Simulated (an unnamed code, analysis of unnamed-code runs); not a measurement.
# Te_O in monolayer CdH2O2: energy, spin and levels, part 2 of 3

We look for the structure, spin, formation energy and gap states of neutral Te_O in monolayer CdH2O2. Model: a cell of 80 host atoms with 1 O taken out and 1 Te put in.

unnamed code; plane-wave PAW DFT, PBEsol; supercells relaxed in a periodic cell with vacuum, the primitive cell and the final single points with the Coulomb interaction cut along the normal.

So far, gap on the k-mesh (eV): step 4 (band edges against the vacuum level) 2.24.

**5. Relaxing the neutral defect**

Level of this step: plane-wave PAW DFT, PBEsol, fully periodic cell with vacuum; relaxation of a defect in a monolayer at fixed charge, a uniform background where charged (unnamed code).

Atoms start from random displacements, so no symmetry is imposed. The relaxation runs in a plain periodic cell, 18 Å high against 35 Å with the cut-off, with 14 Å between the perfect sheet and its image; that is cheaper, but a defect with a dipole feels the field of its images there. Several total moments are run in turn (0 without spin polarisation, the others held), because an open shell can settle in more than one spin state.

The input, q0.relax/input.yaml:

```yaml
crystal:
  lattice:
    - [14.05319725, 0.0, 0.0]
    - [-7.02659863, 12.17042582, 0.0]
    - [0.0, 0.0, 18.0]
  atoms:
    - { symbol: Cd, position: [0.0, 0.0, 0.5] }
    - { symbol: H, position: [0.08333333, 0.16666667, 0.38601087] }
    - { symbol: H, position: [0.16666667, 0.08333333, 0.61398913] }
    - { symbol: O, position: [0.08333333, 0.16666667, 0.43986669] }
    - { symbol: O, position: [0.16666667, 0.08333333, 0.56013331] }
    - { symbol: Cd, position: [0.0, 0.25, 0.5] }
    - { symbol: H, position: [0.08333333, 0.41666667, 0.38601087] }
    - { symbol: H, position: [0.16666667, 0.33333333, 0.61398913] }
    - { symbol: O, position: [0.08333333, 0.41666667, 0.43986669] }
    - { symbol: O, position: [0.16666667, 0.33333333, 0.56013331] }
    - { symbol: Cd, position: [0.0, 0.5, 0.5] }
    - { symbol: H, position: [0.08333333, 0.66666667, 0.38601087] }
    - { symbol: H, position: [0.16666667, 0.58333333, 0.61398913] }
    - { symbol: O, position: [0.08333333, 0.66666667, 0.43986669] }
    - { symbol: O, position: [0.16666667, 0.58333333, 0.56013331] }
    - { symbol: Cd, position: [0.0, 0.75, 0.5] }
    - { symbol: H, position: [0.08333333, 0.91666667, 0.38601087] }
    - { symbol: H, position: [0.16666667, 0.83333333, 0.61398913] }
    - { symbol: O, position: [0.08333333, 0.91666667, 0.43986669] }
    - { symbol: O, position: [0.16666667, 0.83333333, 0.56013331] }
    - { symbol: Cd, position: [0.25, 0.0, 0.5] }
    - { symbol: H, position: [0.33333333, 0.16666667, 0.38601087] }
    - { symbol: H, position: [0.41666667, 0.08333333, 0.61398913] }
    - { symbol: O, position: [0.33333333, 0.16666667, 0.43986669] }
    - { symbol: O, position: [0.41666667, 0.08333333, 0.56013331] }
    - { symbol: Cd, position: [0.25, 0.25, 0.5] }
    - { symbol: H, position: [0.33333333, 0.41666667, 0.38601087] }
    - { symbol: H, position: [0.41666667, 0.33333333, 0.61398913] }
    - { symbol: O, position: [0.33333333, 0.41666667, 0.43986669] }
    - { symbol: O, position: [0.41666667, 0.33333333, 0.56013331] }
    - { symbol: Cd, position: [0.25, 0.5, 0.5] }
    - { symbol: H, position: [0.33333333, 0.66666667, 0.38601087] }
    - { symbol: H, position: [0.41666667, 0.58333333, 0.61398913] }
    - { symbol: O, position: [0.33333333, 0.66666667, 0.43986669] }
    - { symbol: O, position: [0.41666667, 0.58333333, 0.56013331] }
    - { symbol: Cd, position: [0.25, 0.75, 0.5] }
    - { symbol: H, position: [0.33333333, 0.91666667, 0.38601087] }
    - { symbol: H, position: [0.41666667, 0.83333333, 0.61398913] }
    - { symbol: O, position: [0.33333333, 0.91666667, 0.43986669] }
    - { symbol: O, position: [0.41666667, 0.83333333, 0.56013331] }
    - { symbol: Cd, position: [0.5, 0.0, 0.5] }
    - { symbol: H, position: [0.58333333, 0.16666667, 0.38601087] }
    - { symbol: H, position: [0.66666667, 0.08333333, 0.61398913] }
    - { symbol: O, position: [0.58333333, 0.16666667, 0.43986669] }
    - { symbol: O, position: [0.66666667, 0.08333333, 0.56013331] }
    - { symbol: Cd, position: [0.5, 0.25, 0.5] }
    - { symbol: H, position: [0.58333333, 0.41666667, 0.38601087] }
    - { symbol: H, position: [0.66666667, 0.33333333, 0.61398913] }
    - { symbol: Te, position: [0.58333333, 0.41666667, 0.43986669] }
    - { symbol: O, position: [0.66666667, 0.33333333, 0.56013331] }
    - { symbol: Cd, position: [0.5, 0.5, 0.5] }
    - { symbol: H, position: [0.58333333, 0.66666667, 0.38601087] }
    - { symbol: H, position: [0.66666667, 0.58333333, 0.61398913] }
    - { symbol: O, position: [0.58333333, 0.66666667, 0.43986669] }
    - { symbol: O, position: [0.66666667, 0.58333333, 0.56013331] }
    - { symbol: Cd, position: [0.5, 0.75, 0.5] }
    - { symbol: H, position: [0.58333333, 0.91666667, 0.38601087] }
    - { symbol: H, position: [0.66666667, 0.83333333, 0.61398913] }
    - { symbol: O, position: [0.58333333, 0.91666667, 0.43986669] }
    - { symbol: O, position: [0.66666667, 0.83333333, 0.56013331] }
    - { symbol: Cd, position: [0.75, 0.0, 0.5] }
    - { symbol: H, position: [0.83333333, 0.16666667, 0.38601087] }
    - { symbol: H, position: [0.91666667, 0.08333333, 0.61398913] }
    - { symbol: O, position: [0.83333333, 0.16666667, 0.43986669] }
    - { symbol: O, position: [0.91666667, 0.08333333, 0.56013331] }
    - { symbol: Cd, position: [0.75, 0.25, 0.5] }
    - { symbol: H, position: [0.83333333, 0.41666667, 0.38601087] }
    - { symbol: H, position: [0.91666667, 0.33333333, 0.61398913] }
    - { symbol: O, position: [0.83333333, 0.41666667, 0.43986669] }
    - { symbol: O, position: [0.91666667, 0.33333333, 0.56013331] }
    - { symbol: Cd, position: [0.75, 0.5, 0.5] }
    - { symbol: H, position: [0.83333333, 0.66666667, 0.38601087] }
    - { symbol: H, position: [0.91666667, 0.58333333, 0.61398913] }
    - { symbol: O, position: [0.83333333, 0.66666667, 0.43986669] }
    - { symbol: O, position: [0.91666667, 0.58333333, 0.56013331] }
    - { symbol: Cd, position: [0.75, 0.75, 0.5] }
    - { symbol: H, position: [0.83333333, 0.91666667, 0.38601087] }
    - { symbol: H, position: [0.91666667, 0.83333333, 0.61398913] }
    - { symbol: O, position: [0.83333333, 0.91666667, 0.43986669] }
    - { symbol: O, position: [0.91666667, 0.83333333, 0.56013331] }
basis:
  ecutwfc: 420
  xc_grid: 2
hamiltonian:
  xc: pbesol
kpoints:
  mp_grid: { grid: [1, 1, 1] }
scf:
  occupations: { method: fixed }
  max_iter: 60
output:
  forces: true
relax:
  f_tol: 0.02
  max_steps: 80
  random_displacement: { amplitude: 0.05, seed: 1175 }
```

The run is started by

```
> dft run input.yaml --threads 8 --pin off --max-ram 13189MiB --backend cpu --events-out ev --progress --plain --runs-dir out
```

Numbers of over 12 decimals in the logs are rounded to 6 here.

Output:

```text
[...]
Crystal: 80 atoms, lattice volume = 3078.601 Å³
Basis set: ecut = 420 eV, 60211 PW (Γ), exchange–correlation on 192×192×250 points (8 copies of the dense FFT grid, shifted against one another)
Bands: 357, of which v1, the nominal top of the filled ones, is band 277 counted from 1 (276 counted from 0)
Symmetry: 1 space group operations
k-points: 1
[...]
SCF iter   1: F=—  HF=-155714.388684 eV  |F-HF|=—  |Δ(HF+E_count)|=         —  Δρ=6.20e-3  dr2=1.32e0  ethr=1.77e-3  ⟨swp⟩=4.0  Hψ=1276  notcnv=0  defer=78
[...]
SCF iter   7: F=-155714.063363 eV  HF=-155714.063352 eV  |F-HF|=1.14e-5  |Δ(HF+E_count)|=   2.96e-5  Δρ=1.79e-5  dr2=8.01e-6  ethr=1.81e-9  ⟨swp⟩=4.0  Hψ=1493  notcnv=0
SCF 1 converged in 7 iterations: F = -155714.063363 eV  dr2 = 8.01e-6
[...]
relax step   1: F+E_penalty+E_count = -155714.06336332 eV  Δ(F+E_penalty+E_count) = +0.000e0 eV  max|allowed force component| = 6.253e1 eV/Å  Δτ_max = 0.0000 Å  (7 SCF iters, dr2 threshold 1.00e-5 eV, accepted)
[...]
relax step   2: F+E_penalty+E_count = -155725.23390207 eV  Δ(F+E_penalty+E_count) = -1.117e1 eV  max|allowed force component| = 1.676e1 eV/Å  Δτ_max = 0.1946 Å  (5 SCF iters, dr2 threshold 1.00e-4 eV, accepted)
relax step   3: F+E_penalty+E_count = -155729.57224395 eV  Δ(F+E_penalty+E_count) = -4.338e0 eV  max|allowed force component| = 8.087e0 eV/Å  Δτ_max = 0.1946 Å  (6 SCF iters, dr2 threshold 1.00e-4 eV, accepted)
relax step   4: F+E_penalty+E_count = -155731.13718433 eV  Δ(F+E_penalty+E_count) = -1.565e0 eV  max|allowed force component| = 3.701e0 eV/Å  Δτ_max = 0.1944 Å  (5 SCF iters, dr2 threshold 1.00e-4 eV, accepted)
relax step   5: F+E_penalty+E_count = -155731.91398766 eV  Δ(F+E_penalty+E_count) = -7.768e-1 eV  max|allowed force component| = 1.785e0 eV/Å  Δτ_max = 0.1946 Å  (5 SCF iters, dr2 threshold 1.00e-4 eV, accepted)
relax step   6: F+E_penalty+E_count = -155732.37396465 eV  Δ(F+E_penalty+E_count) = -4.600e-1 eV  max|allowed force component| = 9.330e-1 eV/Å  Δτ_max = 0.1948 Å  (5 SCF iters, dr2 threshold 1.00e-4 eV, accepted)
relax step   7: F+E_penalty+E_count = -155732.67607928 eV  Δ(F+E_penalty+E_count) = -3.021e-1 eV  max|allowed force component| = 5.252e-1 eV/Å  Δτ_max = 0.1948 Å  (5 SCF iters, dr2 threshold 1.00e-4 eV, accepted)
relax step   8: F+E_penalty+E_count = -155732.88997350 eV  Δ(F+E_penalty+E_count) = -2.139e-1 eV  max|allowed force component| = 3.693e-1 eV/Å  Δτ_max = 0.2000 Å  (5 SCF iters, dr2 threshold 7.54e-5 eV, accepted)
relax step   9: F+E_penalty+E_count = -155733.04112591 eV  Δ(F+E_penalty+E_count) = -1.512e-1 eV  max|allowed force component| = 3.304e-1 eV/Å  Δτ_max = 0.1947 Å  (6 SCF iters, dr2 threshold 4.32e-5 eV, accepted)
relax step  10: F+E_penalty+E_count = -155733.13983037 eV  Δ(F+E_penalty+E_count) = -9.870e-2 eV  max|allowed force component| = 4.738e-1 eV/Å  Δτ_max = 0.1951 Å  (5 SCF iters, dr2 threshold 5.40e-5 eV, accepted)
relax step  11: F+E_penalty+E_count = -155733.21425673 eV  Δ(F+E_penalty+E_count) = -7.443e-2 eV  max|allowed force component| = 6.797e-1 eV/Å  Δτ_max = 0.1954 Å  (5 SCF iters, dr2 threshold 1.00e-4 eV, accepted)
relax step  12: F+E_penalty+E_count = -155733.28430304 eV  Δ(F+E_penalty+E_count) = -7.005e-2 eV  max|allowed force component| = 5.760e-1 eV/Å  Δτ_max = 0.1961 Å  (5 SCF iters, dr2 threshold 1.00e-4 eV, accepted)
relax step  13: F+E_penalty+E_count = -155733.33577725 eV  Δ(F+E_penalty+E_count) = -5.147e-2 eV  max|allowed force component| = 4.022e-1 eV/Å  Δτ_max = 0.2000 Å  (5 SCF iters, dr2 threshold 1.00e-4 eV, accepted)
relax step  14: F+E_penalty+E_count = -155733.36450128 eV  Δ(F+E_penalty+E_count) = -2.872e-2 eV  max|allowed force component| = 2.750e-1 eV/Å  Δτ_max = 0.1936 Å  (5 SCF iters, dr2 threshold 7.89e-5 eV, accepted)
relax step  15: F+E_penalty+E_count = -155733.38479531 eV  Δ(F+E_penalty+E_count) = -2.029e-2 eV  max|allowed force component| = 1.544e-1 eV/Å  Δτ_max = 0.1922 Å  (5 SCF iters, dr2 threshold 3.53e-5 eV, accepted)
relax step  16: F+E_penalty+E_count = -155733.39300663 eV  Δ(F+E_penalty+E_count) = -8.211e-3 eV  max|allowed force component| = 8.655e-2 eV/Å  Δτ_max = 0.1243 Å  (6 SCF iters, dr2 threshold 7.53e-6 eV, accepted)
relax step  17: F+E_penalty+E_count = -155733.40505076 eV  Δ(F+E_penalty+E_count) = -1.204e-2 eV  max|allowed force component| = 6.624e-2 eV/Å  Δτ_max = 0.1654 Å  (7 SCF iters, dr2 threshold 2.35e-6 eV, accepted)
relax step  18: F+E_penalty+E_count = -155733.41609897 eV  Δ(F+E_penalty+E_count) = -1.105e-2 eV  max|allowed force component| = 2.181e-1 eV/Å  Δτ_max = 0.1951 Å  (7 SCF iters, dr2 threshold 1.38e-6 eV, accepted)
relax step  19: F+E_penalty+E_count = -155733.41820760 eV  Δ(F+E_penalty+E_count) = -2.109e-3 eV  max|allowed force component| = 5.045e-1 eV/Å  Δτ_max = 0.1893 Å  (6 SCF iters, dr2 threshold 2.79e-5 eV, accepted)
relax step  20: F+E_penalty+E_count = -155733.43121189 eV  Δ(F+E_penalty+E_count) = -1.300e-2 eV  max|allowed force component| = 2.668e-1 eV/Å  Δτ_max = 0.0490 Å  (5 SCF iters, dr2 threshold 1.00e-4 eV, accepted)
relax step  21: F+E_penalty+E_count = -155733.44326923 eV  Δ(F+E_penalty+E_count) = -1.206e-2 eV  max|allowed force component| = 8.608e-2 eV/Å  Δτ_max = 0.1224 Å  (6 SCF iters, dr2 threshold 1.99e-5 eV, accepted)
relax step  22: F+E_penalty+E_count = -155733.45217664 eV  Δ(F+E_penalty+E_count) = -8.907e-3 eV  max|allowed force component| = 5.204e-2 eV/Å  Δτ_max = 0.0602 Å  (8 SCF iters, dr2 threshold 7.71e-7 eV, accepted)
relax step  23: F+E_penalty+E_count = -155733.45431495 eV  Δ(F+E_penalty+E_count) = -2.138e-3 eV  max|allowed force component| = 5.046e-2 eV/Å  Δτ_max = 0.0351 Å  (8 SCF iters, accepted)
relax step  24: F+E_penalty+E_count = -155733.45554883 eV  Δ(F+E_penalty+E_count) = -1.234e-3 eV  max|allowed force component| = 2.675e-2 eV/Å  Δτ_max = 0.0270 Å  (6 SCF iters, dr2 threshold 9.30e-7 eV, accepted)
[...]
relax step  25: F+E_penalty+E_count = -155733.45614300 eV  Δ(F+E_penalty+E_count) = -5.942e-4 eV  max|allowed force component| = 1.577e-2 eV/Å  Δτ_max = 0.0157 Å  (7 SCF iters, accepted)
SCF converged after 7 iterations
Free energy (F): -155733.456143 eV
[...]
Internal energy: -155733.456143 eV  (E = F + TS)
E sigma→0 (E₀):  -155733.456143 eV
Fermi energy:    -1.329960 eV
[...]
--- Forces (eV/Å), atoms counted from 1 ---
  atom   1  Cd     0.00201356    -0.00055946     0.00280600
  atom   2  H      0.00023646    -0.00109803     0.00057261
  [... 26 atoms left out ...]
  atom  29  O     -0.00227548    -0.00082986     0.00132566
  atom  30  O     -0.00002186    -0.00451793     0.00806132
  [... 15 atoms left out ...]
  atom  46  Cd     0.00186598    -0.00338421    -0.00305914
  atom  47  H      0.00227816    -0.00045197     0.00070839
  [... 1 atom left out ...]
  atom  49  Te    -0.00267067     0.00042325     0.00050023
  atom  50  O     -0.00257198     0.00176298     0.00381592
  atom  51  Cd    -0.00236592     0.00217611    -0.00361087
  [... 2 atoms left out ...]
  atom  54  O     -0.00086815     0.00377220     0.00084307
  atom  55  O      0.00340620     0.00014644     0.01084310
  [... 15 atoms left out ...]
  atom  71  Cd     0.00313335     0.00091085    -0.00337149
  [... 9 atoms left out ...]
  max |Σ_I F_I| component: 2.49e-4 eV/Å
--- Relaxed structure (25 steps of the walk, 25 accepted, 0 SCFs on fresh bases) ---
  F+E_penalty+E_count = -155733.45614300 eV   max|allowed force component| = 1.577e-2 eV/Å
  atoms:
    - { symbol: Cd, position: [0.000500, -0.000517, 0.503230] }
    - { symbol: H, position: [0.083479, 0.165715, 0.389182] }
    [... 26 atoms left out ...]
    - { symbol: O, position: [0.336945, 0.419459, 0.446956] }
    - { symbol: O, position: [0.424141, 0.333085, 0.556703] }
    [... 15 atoms left out ...]
    - { symbol: Cd, position: [0.498939, 0.247013, 0.487096] }
    - { symbol: H, position: [0.526465, 0.472087, 0.367305] }
    [... 1 atom left out ...]
    - { symbol: Te, position: [0.596163, 0.404241, 0.362287] }
    - { symbol: O, position: [0.664358, 0.335479, 0.548715] }
    - { symbol: Cd, position: [0.496211, 0.503789, 0.511951] }
    [... 2 atoms left out ...]
    - { symbol: O, position: [0.580619, 0.662920, 0.447030] }
    - { symbol: O, position: [0.666873, 0.575954, 0.557071] }
    [... 15 atoms left out ...]
    - { symbol: Cd, position: [0.752954, 0.501110, 0.487562] }
    [... 9 atoms left out ...]
```

The job ended after 7 min (8 threads of Arm Neoverse N1, shared host; peak memory 3.3 GiB).

In the next tables energies count from the displaced start, and moves from the positions in the input.

Step by step (22 of 25):

```tsv
step	energy less that of the first step (eV)	largest force component (eV/Å)
1	0.0000	62.5306
2	-11.1705	16.7595
3	-15.5089	8.0865
4	-17.0738	3.7011
6	-18.3106	0.9330
7	-18.6127	0.5252
8	-18.8266	0.3693
9	-18.9778	0.3304
10	-19.0765	0.4738
11	-19.1509	0.6797
12	-19.2209	0.5760
14	-19.3011	0.2750
15	-19.3214	0.1544
16	-19.3296	0.0866
17	-19.3417	0.0662
18	-19.3527	0.2181
19	-19.3548	0.5045
20	-19.3678	0.2668
22	-19.3888	0.0520
23	-19.3910	0.0505
24	-19.3922	0.0267
25	-19.3928	0.0158
```

The atoms that moved most (Å, from the sites as typed, ahead of the random displacement):

```tsv
atom	dx	dy	dz	length
Te49	0.267	-0.150	-1.396	1.429
H47	-1.190	0.676	-0.336	1.409
H28	0.251	-0.072	-0.074	0.271
H53	0.185	-0.178	-0.067	0.265
H48	-0.118	0.065	-0.207	0.248
Cd51	-0.081	0.047	0.215	0.235
Cd46	0.005	-0.035	-0.232	0.235
Cd71	0.033	0.015	-0.224	0.226
```

The atoms nearest to the centre after the run:

```tsv
atom	distance (Å)
Te49	1.396
H47	1.866
Cd46	2.246
Cd71	2.249
Cd51	2.504
O50	2.806
O30	2.886
O55	2.891
```

All neutral relaxations:

```tsv
moment (μB)	filling	outcome	structures computed	largest displacement from the input (Å)	added thickness (Å)	time
0	fixed	converged	25	1.43	0.59	7 min
2	smeared	converged	22	1.57	1.10	25 min
```

With the common shift of the atoms taken out, the largest displacement is 1.43 Å, and the sheet with its defect is 0.59 Å thicker than the perfect one.

(Part 2 of 3 ends here.)

[Logs are printed without paths, hosts, clocks, repeated set-up lines and the standing remarks that a program may print on its own settings, such as how far it seeks lower states.]

[Hosts, paths, dates, database ids (printed as entryN), source tags and the programs' standing remarks are cut or masked in the printed files.]

[Maps of the electrostatic potential energy from the unnamed code leave out the sawtooth potential of an applied field or a dipole correction, so their vacuum need not be flat.]
